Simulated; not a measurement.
# Simulated STM of honeycomb BAs on Al(111), part 3 of 3

What would an STM show on honeycomb BAs on Al(111) at several biases?

Plane-wave DFT, PBE-D3(BJ), built-in PAW (the session's first sound run).

So far, work function, upper face (eV): step 2 (relaxation) 4.64; step 3 (band densities for the images) 4.63.

## 4. A changed input

Level of this step: plane-wave DFT, PBE-D3(BJ), built-in PAW; Tersoff-Hamann images.

A run with a changed input: it repeats the earlier run that gave the images with kpoints.mp_grid.grid from [12, 12, 1] to [3, 3, 1]; its output block differs too.

input.yaml reads:

```yaml
crystal:
  lattice:
    - [5.8716522377, 0.0, 0.0]
    - [-2.9358261188, 5.085, 0.0]
    - [0.0, 0.0, 27.0148057707]
  atoms:
    - { symbol: Al, position: [0.0, 0.0, 0.314642277] }
    - { symbol: Al, position: [0.0, 0.5, 0.314642277] }
    - { symbol: Al, position: [0.5, 0.0, 0.314642277] }
    - { symbol: Al, position: [0.5, 0.5, 0.314642277] }
    - { symbol: Al, position: [0.3333333333, 0.1666666667, 0.4011973539] }
    - { symbol: Al, position: [0.3333333333, 0.6666666667, 0.4011973539] }
    - { symbol: Al, position: [0.8333333333, 0.1666666667, 0.4011973539] }
    - { symbol: Al, position: [0.8333333333, 0.6666666667, 0.4011973539] }
    - { symbol: Al, position: [0.1720371209, 0.3413675867, 0.4836770395] }
    - { symbol: Al, position: [0.1666666667, 0.8333333333, 0.4833679955] }
    - { symbol: Al, position: [0.6586324133, 0.3306695342, 0.4836770395] }
    - { symbol: Al, position: [0.6693304658, 0.8279628791, 0.4836770395] }
    - { symbol: Al, position: [0.0196402685, 0.0189649894, 0.5634757149] }
    - { symbol: Al, position: [-0.0189649894, 0.5006752792, 0.5634757149] }
    - { symbol: Al, position: [0.4993247208, -0.0196402685, 0.5634757149] }
    - { symbol: Al, position: [0.5, 0.5, 0.5740941736] }
    - { symbol: As, position: [0.5, 0.5, 0.6692184498] }
    - { symbol: As, position: [0.8333333333, 0.1666666667, 0.6604159511] }
    - { symbol: As, position: [0.1666666667, 0.8333333333, 0.6648560597] }
    - { symbol: B, position: [0.4945339585, 0.8258118799, 0.6378642154] }
    - { symbol: B, position: [0.8312779213, 0.5054660415, 0.6378642154] }
    - { symbol: B, position: [0.1741881201, 0.1687220787, 0.6378642154] }
kpoints:
  mp_grid: { grid: [3, 3, 1] }
hamiltonian:
  xc: pbe
  dispersion: d3bj
scf:
  occupations: { method: fermi_dirac, width: 0.05 }
  convergence: { dr2_threshold: 1.0e-09 }
  n_extra_bands: 41
efield:
  axis: 3
  dipole_correction: true
  ramp_position: 0.97
  ramp_width: 0.06
output:
  band_densities: [{ e_range: [-1.0, 0] }, { e_range: [0, 1.0] }]
  write_potential: true
  write_density: true
  volumetric_format: npy
```

The run is started by

```bash
$ dft run input.yaml --threads 4 --pin off --max-ram 6144MiB --backend cpu --events-out ev --progress --plain --runs-dir out
```

Numbers of over 12 decimals in the logs are rounded to 6 here.

Output:

```text
[...]
Crystal: 22 atoms, lattice volume = 806.591 Å³
Basis set: ecut = 420 eV, 15691 PW (Γ)
Bands: 92, of which v1, the nominal top of the filled ones, is band 51 counted from 1 (50 counted from 0)
Symmetry: 3 space group operations
[...]
k-points: 3 of 9 (time reversal used)
[...]
SCF iter   1: F=—  HF=-23637.977122 eV  |F-HF|=—  |Δ(HF+E_count)|=         —  Δρ=2.39e-3  dr2=5.62e-1  ethr=1.77e-3  p=-0.121 e·Å  D=-2.71e-2 V/Å  ΔV_dip=0.73 eV  dr2_dipole=2.35e-2  V_vac-E_F(+/−)=4.56/3.82 eV  ⟨swp⟩=7.3  Hψ=1313  notcnv=0  defer=67
[...]
SCF iter  11: F=-23637.937665 eV  HF=-23637.937665 eV  |F-HF|=3.27e-11  |Δ(HF+E_count)|=  1.31e-10  Δρ=6.11e-8  dr2=6.56e-11  ethr=1.00e-12  p=-0.088 e·Å  D=-1.97e-2 V/Å  ΔV_dip=0.53 eV  dr2_dipole=2.56e-13  V_vac-E_F(+/−)=4.58/4.05 eV  ⟨swp⟩=2.0  Hψ=442  notcnv=0
SCF 1 converged in 11 iterations: F = -23637.937665 eV  dr2 = 6.56e-11
[...]
SCF converged after 11 iterations
Free energy (F): -23637.937665 eV
[...]
Internal energy: -23637.852339 eV  (E = F + TS)
E sigma→0 (E₀):  -23637.895002 eV
Entropy (-TS):   -0.085325 eV (-3.878 meV/atom)
Fermi energy:    1.331455 eV
Dipole field:    D = -0.019668 V/Å  (p = -0.087668 e·Å, saw-weighted, corrected)
Work function:   Φ+ = 4.5824 eV   Φ− = 4.0511 eV
[...]
--- Band table (eV) ---
  k-point 0: bands = [... 47 lower, 0.0470, 0.0470, 0.1253, 0.4321, 0.4321, 1.4527, 1.4527, 1.7623, ... 37 higher]
  k-point 1: bands = [... 47 lower, 0.3602, 0.6257, 1.0066, 1.2567, 1.4348, 1.6054, 1.7509, 1.9479, ... 37 higher]
  k-point 2: bands = [... 47 lower, 0.4540, 1.0350, 1.2322, 1.2776, 1.9131, 1.9749, 2.2230, 2.9472, ... 37 higher]
--- Band densities, each state counted as filled ---
  window                                       electrons  max residual (eV)  cut levels
  e_range: [-1, 0]                              7.555556             1.5e-6           0
  e_range: [0, 1]                              10.444444             3.1e-4           0
```

The job ended after 9.7 s (4 threads of Arm Neoverse V1, shared host; peak memory 1.3 GiB; 37 s of CPU time).

```csv
quantity,this run,earlier run,difference
"work function, upper face (eV)",4.582,4.633,-0.051
"work function, lower face (eV)",4.051,4.055,-0.0036
dipole along the normal (e·Å),-0.08767,-0.09549,0.0078
decay constant at -1 V (Å⁻¹),1.335,1.305,0.030
"corrugation at -1 V, setpoint from 3 Å (Å)",0.6888,0.5478,0.14
decay constant at +1 V (Å⁻¹),1.034,1.028,0.0057
"corrugation at +1 V, setpoint from 3 Å (Å)",0.3613,0.3347,0.027
```

What moves beyond 0.01 in its unit (for the dipole 0.5 % and 5e-5 e·Å, for corrugations under 0.1 Å a tenth of their size): dipole along the normal (+0.00783 e·Å), corrugation at -1 V, setpoint from 3 Å (+0.141 Å), work function, upper face (-0.0511 eV), decay constant at -1 V (+0.0297 Å⁻¹) and corrugation at +1 V, setpoint from 3 Å (+0.0266 Å).

The change shows in the results, which are not taken further.

## 5. The same run with other settings: efield.amplitude = 0.3

Another changed input: it repeats the earlier run that gave the images with efield.amplitude to 0.3; its output block differs too.

Changes to input.yaml since step 4:

```diff
@@ -29,3 +29,3 @@
 kpoints:
-  mp_grid: { grid: [3, 3, 1] }
+  mp_grid: { grid: [12, 12, 1] }
 hamiltonian:
@@ -42,2 +42,3 @@
   ramp_width: 0.06
+  amplitude: 0.3
 output:
```

Output:

```text
[...]
Crystal: 22 atoms, lattice volume = 806.591 Å³
Basis set: ecut = 420 eV, 15691 PW (Γ)
Bands: 92, of which v1, the nominal top of the filled ones, is band 51 counted from 1 (50 counted from 0)
Symmetry: 3 space group operations
[...]
k-points: 26 of 144 (time reversal used)
[...]
SCF iter   1: F=—  HF=-23642.049079 eV  |F-HF|=—  |Δ(HF+E_count)|=         —  Δρ=2.79e-2  dr2=2.82e1  ethr=3.10e-3  p=0.614 e·Å  D=1.38e-1 V/Å  ΔV_dip=-3.72 eV  dr2_dipole=2.54e0  V_vac-E_F(+/−)=8.51/4.82 eV  ⟨swp⟩=7.6  Hψ=11769  notcnv=0  defer=541
[...]
SCF iter  11: F=-23638.014959 eV  HF=-23638.014959 eV  |F-HF|=1.60e-10  |Δ(HF+E_count)|=   2.41e-9  Δρ=1.83e-7  dr2=4.89e-10  ethr=1.00e-12  p=0.524 e·Å  D=1.18e-1 V/Å  ΔV_dip=-3.18 eV  dr2_dipole=2.39e-11  V_vac-E_F(+/−)=6.51/2.27 eV  ⟨swp⟩=21.8  Hψ=17788  notcnv=0
SCF 1 converged in 11 iterations: F = -23638.014959 eV  dr2 = 4.89e-10
[...]
SCF converged after 11 iterations
Free energy (F): -23638.014959 eV
[...]
Internal energy: -23637.955033 eV  (E = F + TS)
E sigma→0 (E₀):  -23637.984996 eV
Entropy (-TS):   -0.059927 eV (-2.724 meV/atom)
Fermi energy:    1.181711 eV
Dipole field:    D = 0.117624 V/Å  (p = 0.524309 e·Å, saw-weighted, corrected)
Work function:   not extracted (applied field tilts the vacuum); planar V_es + V_field profile in the machine report
[...]
--- Band table (eV; the first three rows and the last of 26) ---
  k-point 0: bands = [... 47 lower, 0.0219, 0.0219, 0.0894, 0.3453, 0.3453, 1.4214, 1.4214, 1.7134, ... 37 higher]
  k-point 1: bands = [... 47 lower, -0.1507, 0.0123, 0.2018, 0.3756, 0.4639, 1.2545, 1.3949, 1.7981, ... 37 higher]
  k-point 2: bands = [... 47 lower, -0.1927, -0.0146, 0.1525, 0.6045, 0.8589, 1.1102, 1.3247, 1.8025, ... 37 higher]
  k-point 25: bands = [... 47 lower, 0.4053, 1.0004, 1.1947, 1.2383, 1.8783, 1.9382, 2.1923, 2.9323, ... 37 higher]
--- Band densities, each state counted as filled ---
  window                                       electrons  max residual (eV)  cut levels
  e_range: [-1, 0]                              7.958333             3.5e-6           0
  e_range: [0, 1]                               8.347222             2.9e-4           0
```

Run time: 92 s. Hardware: 4 threads; peak memory 3.2 GiB.

This step gave:

```yaml
energy_at_zero_smearing: -23637.9850 eV
dipole_along_the_normal: 0.5243 e·Å
decay_constant_at_minus_1_v: 1.404 Å⁻¹
decay_constant_at_plus_1_v: 1.156 Å⁻¹
```

Tip height over the top atom over a1 and a2. Constant current at the density 1.038e-04 e/Å^3, sample bias -1 V.

Ten even steps from '_' (2.77 Å) to '@' (3.29 Å):
```
==++##%%%%%%%%##++--::..::::------::::::
++##%%@@@@@@%%##++--..__....::::....::--
**%%@@@@@@@@%%**==::________........--==
##%%@@@@@@%%##++--..______........::--++
##%%@@@@%%##**==::____....::::....::==**
##%%%%%%##**==::....::--------::::--==**
**####**++==--::::--========--::::::==++
++++++==--::::::--==++++++==--::..::--==
--==----::..::--==++****++==--..__..::--
::::::......--==++******++==::______..::
::::......::--==++****++==--..______..::
--::......::--==++++++==--..____..::----
==--::......--========--::..__..::--====
==--::____..::--------::....::--==++++++
==--..______..::::::......::--==********
==::..______..::::........--==****##****
--::____..::::--::::....::==++**####**++
--....::--======----::::--==++******++==
::::--==++****++==--::::--==++****++==--
::--++**######**++==::::----========--::
```
Columns: a1 from 0 to 0.95; rows upwards: a2 from 0 to 0.95.

Tip height over the top atom over a1 and a2. Constant current at the density 2.159e-04 e/Å^3, sample bias +1 V.

Ten even steps from '_' (2.86 Å) to '@' (3.18 Å):
```
::==**##%%%%##**==::..__..::::::::::....
==**##%%@@%%##**--..______....::......::
++##%%@@@@%%##++--..______..........::--
**%%@@@@@@%%**==::____....::::::::::--==
**%%%%%%%%**++--::..::----==----::::--++
**######**++--::::--==++++++++==------++
++****++==------==++**######++==--::--==
--====----::--==**##%%%%%%##**==::::::--
::::::::::::==++##%%@@@@%%##++--..__....
........::--++##%%@@@@@@%%**==::______..
........::--++##%%@@@@%%##++--..______..
::::....::==++##%%%%%%##++--..____....::
--::::..::--++**######++==::....::::----
==::......--==++**++++--::....::--======
==::..__..::--======--::..::::==++++++++
--::______..::----::::....::==++******++
::..______::::--::::....::--==++****++==
..____..::--------::....::--==++**++==--
......--==++++==--::....::--==++++==--::
..::--++******++==::......::--====--::..
```
Columns: a1 from 0 to 0.95; rows upwards: a2 from 0 to 0.95.

```csv
quantity,this run,earlier run,difference
dipole along the normal (e·Å),0.5243,-0.09549,0.62
decay constant at -1 V (Å⁻¹),1.404,1.305,0.099
"corrugation at -1 V, setpoint from 3 Å (Å)",0.5320,0.5478,-0.016
decay constant at +1 V (Å⁻¹),1.156,1.028,0.13
"corrugation at +1 V, setpoint from 3 Å (Å)",0.3240,0.3347,-0.011
```

The applied field differs between the two, so the dipoles differ in any case.

Besides the dipole, what moves beyond 0.01 in its unit (for the dipole 0.5 % and 5e-5 e·Å, for corrugations under 0.1 Å a tenth of their size): decay constant at +1 V (+0.128 Å⁻¹), decay constant at -1 V (+0.0993 Å⁻¹), corrugation at -1 V, setpoint from 3 Å (-0.0158 Å) and corrugation at +1 V, setpoint from 3 Å (-0.0107 Å).

## 6. Outcome

| Quantity | Value |
| --- | --- |
| work function | 4.63 eV |
| filled states, sample bias -0.3 V, setpoint the mean density at 3 Å | corrugation 0.67 Å, highest over As |
| filled states, sample bias -0.3 V, setpoint the mean density at 5 Å | corrugation 0.36 Å, highest over As |
| filled states, sample bias -1 V, setpoint the mean density at 3 Å | corrugation 0.55 Å, highest over As |
| filled states, sample bias -1 V, setpoint the mean density at 5 Å | corrugation 0.24 Å, highest over As |
| filled states, sample bias -2 V, setpoint the mean density at 3 Å | corrugation 0.44 Å, highest over As |
| filled states, sample bias -2 V, setpoint the mean density at 5 Å | corrugation 0.16 Å, highest over As |
| empty states, sample bias +0.3 V, setpoint the mean density at 3 Å | corrugation 0.50 Å, highest over As |
| empty states, sample bias +0.3 V, setpoint the mean density at 5 Å | corrugation 0.22 Å, highest over As |
| empty states, sample bias +1 V, setpoint the mean density at 3 Å | corrugation 0.33 Å, highest over As |
| empty states, sample bias +1 V, setpoint the mean density at 5 Å | corrugation 0.070 Å, highest over As |
| empty states, sample bias +2 V, setpoint the mean density at 3 Å | corrugation 0.29 Å, highest over As |
| empty states, sample bias +2 V, setpoint the mean density at 5 Å | corrugation 0.059 Å, highest over As |

The bright spots lie over As in the filled states and over As in the empty states, with corrugations from 0.059 to 0.67 Å. Between 3 and 5 Å the density falls as exp(−2κz) with κ from 1.03 to 1.32 Å⁻¹, so the current drops by a factor of 7.8 to 14 per ångström. The Tersoff-Hamann model takes an s-wave tip and leaves out forces between tip and sample. The metal is strained in the plane to fit the layer, and one registry was run. Spin-orbit coupling is left out.

[Logs are printed without paths, hosts, clocks, repeated set-up lines and the standing remarks that a program may print on its own settings, such as how far it seeks lower states.]

[Hosts, paths, dates, database ids (printed as entryN), source tags and the programs' standing remarks are cut or masked in the printed files.]
